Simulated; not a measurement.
# Gap series from Be(0001) / 3.5 Å vacuum / Be(0001)

Wanted: the decay constant and apparent barrier from a series of gaps about Be(0001) / 3.5 Å vacuum / Be(0001).

Calculated with an electronic-structure code; plane-wave DFT, LDA, PAW files; density and current solved under bias between two reservoirs (Landauer), atoms on ideal sites.

Report form: the programs' logs are mostly left out.

## Step 1: The starting structure

The cell holds 28 atoms: 28 Be. Its edges and angles: a = 2.287 Å, b = 2.287 Å, c = 64.083 Å, α = 90.0°, β = 90.0°, γ = 120.0°. It derives from Be. Regions: left lead, 14 atoms (14 Be); right lead, 14 atoms (14 Be). Vacuum lies along c.

## Step 2: Gap of 3.5 Å

The density is solved on a 10×10 mesh with one point along the slab's normal, since vacuum closes the cell; the transmission takes a finer 22×22 mesh, because tunnelling weighs small parts of the zone. The current is taken at 300 K, and the energy step of 0.036 eV resolves that Fermi function; the density is filled with the wider smearing of 0.1 eV, which the coarser mesh needs. The outer part of each lead acts as a reservoir.

input.yaml reads:

```yaml
crystal:
  lattice:
    - [2.2866, 0.0, 0.0]
    - [-1.1433, 1.9802536883, 0.0]
    - [0.0, 0.0, 64.0829]
  atoms:
    - { symbol: Be, position: [0.3333333333, 0.6666666667, 0.1092335085] }
    - { symbol: Be, position: [0.6666666667, 0.3333333333, 0.137191825] }
    - { symbol: Be, position: [0.3333333333, 0.6666666667, 0.1651501415] }
    - { symbol: Be, position: [0.6666666667, 0.3333333333, 0.193108458] }
    - { symbol: Be, position: [0.3333333333, 0.6666666667, 0.2210667744] }
    - { symbol: Be, position: [0.6666666667, 0.3333333333, 0.2490250909] }
    - { symbol: Be, position: [0.3333333333, 0.6666666667, 0.2769834074] }
    - { symbol: Be, position: [0.6666666667, 0.3333333333, 0.3049417239] }
[... 16 atom lines left out ...]
    - { symbol: Be, position: [0.6666666667, 0.3333333333, 0.806891542] }
    - { symbol: Be, position: [0.3333333333, 0.6666666667, 0.8348498585] }
    - { symbol: Be, position: [0.6666666667, 0.3333333333, 0.862808175] }
    - { symbol: Be, position: [0.3333333333, 0.6666666667, 0.8907664915] }
kpoints:
  mp_grid: { grid: [10, 10, 1] }
hamiltonian:
  xc: lda
scf:
  occupations: { method: fermi_dirac, width: 0.1 }
  max_iter: 80
output:
  current_voltage:
    leads: [[6, 8], [20, 22]]
    bias: [0.25, 0.5, 1.0]
    kmesh: [22, 22]
    de: 0.036
    electrode_ends: [13, 14]
  write_potential: true
  write_density: true
  volumetric_format: npy
  elf: true
```

The run is started by

```sh
> dft run input.yaml --threads 8 --pin off --max-ram 14336MiB --backend cpu --events-out ev --progress --plain --runs-dir out
```

Wall time 49 s (8 threads of Arm Neoverse V2, shared host); peak memory 1.3 GiB; 5.6 min of CPU time.

Numbers from this step:

```
free energy                               : -2467.7074 eV
energy at zero smearing                   : -2467.6184 eV
Fermi energy                              : 4.696 eV
conductance at 0 V                        : 5.50e13 S/m²
conductance at 0 V per cell               : 0.03211 G₀
current at 0.25 V                         : 5.25e-7 A
voltage drop at 0.25 V                    : 0.1950 V
current at 0.5 V                          : 8.47e-7 A
voltage drop at 0.5 V                     : 0.4290 V
current at 1 V                            : 1.37e-6 A
voltage drop at 1 V                       : 0.8774 V
cell area                                 : 4.528 Å²
I/V at the lowest positive bias, per cell : 0.02709 G₀
```

Cell area 4.528 Å². Table of current through one cell, I by bias:

```
bias (V)  current through one cell, I (μA)
   0.000                                 0
   0.250                             0.525
   0.500                             0.847
   1.000                              1.37
```

Curves for up to five of the biases; the window between the two Fermi levels is ±V/2. The transmission per spin, zone mean by energy, zero at the mean Fermi level; read off at these points:

```
energy (eV)     0 V  0.25 V    0.5 V      1 V
     -0.792       -       -        -   0.0261
     -0.720       -       -        -   0.0269
     -0.648       -       -        -   0.0283
     -0.612       -       -        -   0.0301
     -0.540       -       -   0.0317   0.0250
     -0.468       -       -   0.0327   0.0249
     -0.396       -  0.0363   0.0373   0.0228
     -0.360       -  0.0370   0.0430   0.0229
     -0.288  0.0412  0.0424   0.0298   0.0232
     -0.216  0.0478  0.0322   0.0262   0.0150
     -0.144  0.0575  0.0316   0.0267   0.0154
     -0.108  0.0354  0.0292   0.0258   0.0155
     -0.036  0.0310  0.0298   0.0177   0.0146
      0.000  0.0316  0.0287   0.0181   0.0145
      0.036  0.0319  0.0291   0.0185   0.0141
      0.108  0.0322  0.0206   0.0192   0.0197
      0.144  0.0300  0.0212   0.0194   0.0221
      0.216  0.0236  0.0226   0.0195   0.0174
      0.288  0.0258  0.0238   0.0204   0.0189
      0.360       -  0.0236   0.0219   0.0113
      0.396       -  0.0250   0.0285   0.0111
      0.468       -       -   0.0130   0.0161
      0.540       -       -  0.00501   0.0143
      0.612       -       -        -   0.0112
      0.648       -       -        -  0.00997
      0.720       -       -        -   0.0102
      0.792       -       -        -   0.0101
```

The open channels of the leads at 0 V, zone mean by energy, zero at the Fermi level:

```
energy (eV)  channels left  channels right
     -0.288          0.248           0.248
     -0.252          0.223           0.223
     -0.216          0.223           0.223
     -0.180          0.223           0.223
     -0.144          0.223           0.223
     -0.108          0.198           0.198
     -0.072          0.198           0.198
     -0.036          0.186           0.186
      0.000          0.186           0.186
      0.036          0.186           0.186
      0.072          0.186           0.186
      0.108          0.161           0.161
      0.144          0.161           0.161
      0.180          0.136           0.136
      0.216          0.136           0.136
      0.252          0.136           0.136
      0.288          0.136           0.136
```

Table of Hartree potential energy less that at 0 V, planar mean by z:

```
z (Å)  0.25 V (eV)  0.5 V (eV)  1 V (eV)
    0     -0.00423    -0.00922   -0.0198
    2       0.0411      0.0810     0.161
    4       0.0862       0.171     0.341
    6        0.121       0.238     0.477
    8        0.122       0.240     0.480
   10        0.121       0.239     0.478
   12        0.120       0.237     0.474
   14        0.117       0.233     0.466
   16        0.113       0.227     0.456
   18        0.107       0.220     0.445
   20        0.101       0.213     0.434
   22       0.0956       0.208     0.429
   24       0.0939       0.209     0.432
   26       0.0924       0.210     0.435
   28       0.0896       0.214     0.445
   30       0.0806       0.202     0.422
   32       0.0130      0.0459    0.0687
   34      -0.0479      -0.119    -0.260
   36      -0.0813      -0.194    -0.395
   38      -0.0844      -0.199    -0.414
   40      -0.0937      -0.213    -0.438
   42      -0.0965      -0.215    -0.437
   44       -0.103      -0.222    -0.447
   46       -0.110      -0.230    -0.462
   48       -0.118      -0.242    -0.485
   50       -0.124      -0.252    -0.504
   52       -0.127      -0.258    -0.516
   54       -0.128      -0.260    -0.519
   56       -0.129      -0.261    -0.520
   58       -0.128      -0.258    -0.511
   60      -0.0964      -0.193    -0.385
   62      -0.0515      -0.103    -0.208
```

ELF in the ca plane at fractional y = 0.333, with atoms of Be within 0.2 Å of it. It is the smooth field of the valence electrons, not physical close to the nuclei.

Ten even steps from '0' (0.00) to '9' (0.83), each cell a mean:
```
77776213677777521477777752147789986410000000
88885001688887400268888730027899986420000000
99884001589987300168998720027899986420000000
88885102688887400268888730037899986420000000
76776435776677643577667753357778876310000000
54567666764456766676445666666556775310000000
43467777763346777765335677776545665310000000
54567656765457665676546766666666775310000000
```
Columns run along c (16.0 Å, from fractional 0.72 to 0.97 of the cell), rows up along a (2.3 Å). Atoms in or near the plane, at fractional coordinates: Be at (0.75, 0.67), Be at (0.81, 0.67), Be at (0.86, 0.67).

Electrostatic potential energy in the ca plane at fractional y = 0.333, with atoms of Be within 0.2 Å of it. With pseudopotentials it is smooth inside the atoms' cores, unlike the true potential.

Ten even steps from '0' (-34 eV) to '9' (10 eV), each cell a mean:
```
87887425788788732588888863268888899999999999
88886102788888500278888840037888999999999999
88885001688888400178888730027888999999999999
88886102788888510378888850047888999999999999
77787546887788754688778875578877899999999999
76788778886678877888667887788766899999999999
65688888886578888887657888888766789999999999
76788777887678877888767887788877899999999999
```
Columns run along c (16.0 Å, from fractional 0.72 to 0.97 of the cell; values clipped at the 3rd and 97th percentile), rows up along a (2.3 Å). Atoms in or near the plane, at fractional coordinates: Be at (0.75, 0.67), Be at (0.81, 0.67), Be at (0.86, 0.67).

Valence density in the ca plane at fractional y = 0.333, with atoms of Be within 0.2 Å of it. It is the smooth field of the valence electrons, not physical close to the nuclei.

Ten even steps from '0' (0.00 e/Å³) to '9' (0.28 e/Å³), each cell a mean:
```
99999889999999988999999998899999631000000000
99999647999999965899999985589999631000000000
99999537999999953799999984389999631000000000
99999758999999975899999996699999631000000000
99999989999999998999999999999999631000000000
88888998888888899888888889988898631000000000
88888898888888889888888889988898631000000000
99988999889998899988999889988898631000000000
```
Columns run along c (16.0 Å, from fractional 0.72 to 0.97 of the cell), rows up along a (2.3 Å). Atoms in or near the plane, at fractional coordinates: Be at (0.75, 0.67), Be at (0.81, 0.67), Be at (0.86, 0.67).

I/V at 0.25 V is 0.02709 G0 per cell.

By hand: at 1 V the transmission averages 0.0175 per spin between −V/2 and V/2, so I ≈ G0 T V = 7.748×10⁻⁵ S × 0.0175 × 1 V = 1.4e-6 A, against 1.4e-6 A from the program's sum.

## Step 3: The sweep at 4.5 Å, gap 4.5 A, plane to plane

The electrodes are moved to 4.5 Å; the physical settings stay.

The cell differs from the one that the last finished run ended in (c 64.083 → 65.083 Å).

input.yaml reads:

```yaml
crystal:
  lattice:
    - [2.2866, 0.0, 0.0]
    - [-1.1433, 1.9802536883, 0.0]
    - [0.0, 0.0, 65.0829]
  atoms:
    - { symbol: Be, position: [0.3333333333, 0.6666666667, 0.1075551335] }
    - { symbol: Be, position: [0.6666666667, 0.3333333333, 0.13508387] }
    - { symbol: Be, position: [0.3333333333, 0.6666666667, 0.1626126064] }
    - { symbol: Be, position: [0.6666666667, 0.3333333333, 0.1901413428] }
    - { symbol: Be, position: [0.3333333333, 0.6666666667, 0.2176700792] }
    - { symbol: Be, position: [0.6666666667, 0.3333333333, 0.2451988157] }
    - { symbol: Be, position: [0.3333333333, 0.6666666667, 0.2727275521] }
    - { symbol: Be, position: [0.6666666667, 0.3333333333, 0.3002562885] }
[... 16 atom lines left out ...]
    - { symbol: Be, position: [0.6666666667, 0.3333333333, 0.8098586572] }
    - { symbol: Be, position: [0.3333333333, 0.6666666667, 0.8373873936] }
    - { symbol: Be, position: [0.6666666667, 0.3333333333, 0.86491613] }
    - { symbol: Be, position: [0.3333333333, 0.6666666667, 0.8924448665] }
kpoints:
  mp_grid: { grid: [10, 10, 1] }
hamiltonian:
  xc: lda
scf:
  occupations: { method: fermi_dirac, width: 0.1 }
  max_iter: 80
output:
  current_voltage:
    leads: [[6, 8], [20, 22]]
    bias: [0.25, 0.5, 1.0]
    kmesh: [22, 22]
    de: 0.036
    electrode_ends: [13, 14]
  write_potential: true
  write_density: true
  volumetric_format: npy
```

Run time: 47 s. Hardware: 8 threads; peak memory 1.2 GiB; 5.3 min of CPU time.

Numbers from this step:

* free energy: -2467.6266 eV
* energy at zero smearing: -2467.5363 eV
* Fermi energy: 4.515 eV
* conductance at 0 V: 3.34e12 S/m²
* conductance at 0 V per cell: 0.001950 G₀
* current at 0.25 V: 2.85e-8 A
* voltage drop at 0.25 V: 0.2351 V
* current at 0.5 V: 4.31e-8 A
* voltage drop at 0.5 V: 0.4838 V
* current at 1 V: 7.94e-8 A
* voltage drop at 1 V: 0.9842 V
* I/V at the lowest positive bias, per cell: 0.001474 G₀

Cell area 4.528 Å². Table of current through one cell, I by bias:

```
bias (V)  current through one cell, I (nA)
   0.000                                 0
   0.250                              28.5
   0.500                              43.1
   1.000                              79.4
```

I/V at 0.25 V is 0.001474 G0 per cell, against 0.02709 at 3.5 Å. The conductance at 0 V is 1.3 times that: the 0 V transmission averaged over ±0.125 eV is 0.0020; the step from there to 0.0015 is the change of the transmission under bias.

## Step 4: The sweep at 5.5 Å, gap 5.5 A, plane to plane

The electrodes are moved to 5.5 Å; the physical settings stay.

The cell differs from the one that the last finished run ended in (c 65.083 → 66.083 Å).

input.yaml reads:

```yaml
crystal:
  lattice:
    - [2.2866, 0.0, 0.0]
    - [-1.1433, 1.9802536883, 0.0]
    - [0.0, 0.0, 66.0829]
  atoms:
    - { symbol: Be, position: [0.3333333333, 0.6666666667, 0.1059275546] }
    - { symbol: Be, position: [0.6666666667, 0.3333333333, 0.1330397122] }
    - { symbol: Be, position: [0.3333333333, 0.6666666667, 0.1601518698] }
    - { symbol: Be, position: [0.6666666667, 0.3333333333, 0.1872640275] }
    - { symbol: Be, position: [0.3333333333, 0.6666666667, 0.2143761851] }
    - { symbol: Be, position: [0.6666666667, 0.3333333333, 0.2414883427] }
    - { symbol: Be, position: [0.3333333333, 0.6666666667, 0.2686005003] }
    - { symbol: Be, position: [0.6666666667, 0.3333333333, 0.2957126579] }
[... 16 atom lines left out ...]
    - { symbol: Be, position: [0.6666666667, 0.3333333333, 0.8127359725] }
    - { symbol: Be, position: [0.3333333333, 0.6666666667, 0.8398481302] }
    - { symbol: Be, position: [0.6666666667, 0.3333333333, 0.8669602878] }
    - { symbol: Be, position: [0.3333333333, 0.6666666667, 0.8940724454] }
kpoints:
  mp_grid: { grid: [10, 10, 1] }
hamiltonian:
  xc: lda
scf:
  occupations: { method: fermi_dirac, width: 0.1 }
  max_iter: 80
output:
  current_voltage:
    leads: [[6, 8], [20, 22]]
    bias: [0.25, 0.5, 1.0]
    kmesh: [22, 22]
    de: 0.036
    electrode_ends: [13, 14]
  write_potential: true
  write_density: true
  volumetric_format: npy
```

It took 46 s on 8 threads; peak memory 1.2 GiB.

Numbers from this step:

- free energy: -2467.6059 eV
- energy at zero smearing: -2467.5172 eV
- Fermi energy: 4.361 eV
- conductance at 0 V: 1.67e11 S/m²
- conductance at 0 V per cell: 9.73e-5 G₀
- current at 0.25 V: 1.34e-9 A
- voltage drop at 0.25 V: 0.2470 V
- current at 0.5 V: 1.98e-9 A
- voltage drop at 0.5 V: 0.4968 V
- current at 1 V: 4.01e-9 A
- voltage drop at 1 V: 0.9950 V
- I/V at the lowest positive bias, per cell: 6.94e-5 G₀

[end of part 1 of 2]

[Logs are printed without paths, hosts, clocks, repeated set-up lines and the standing remarks that a program may print on its own settings, such as how far it seeks lower states.]

[Hosts, paths, dates, database ids (printed as entryN), source tags and the programs' standing remarks are cut or masked in the printed files.]
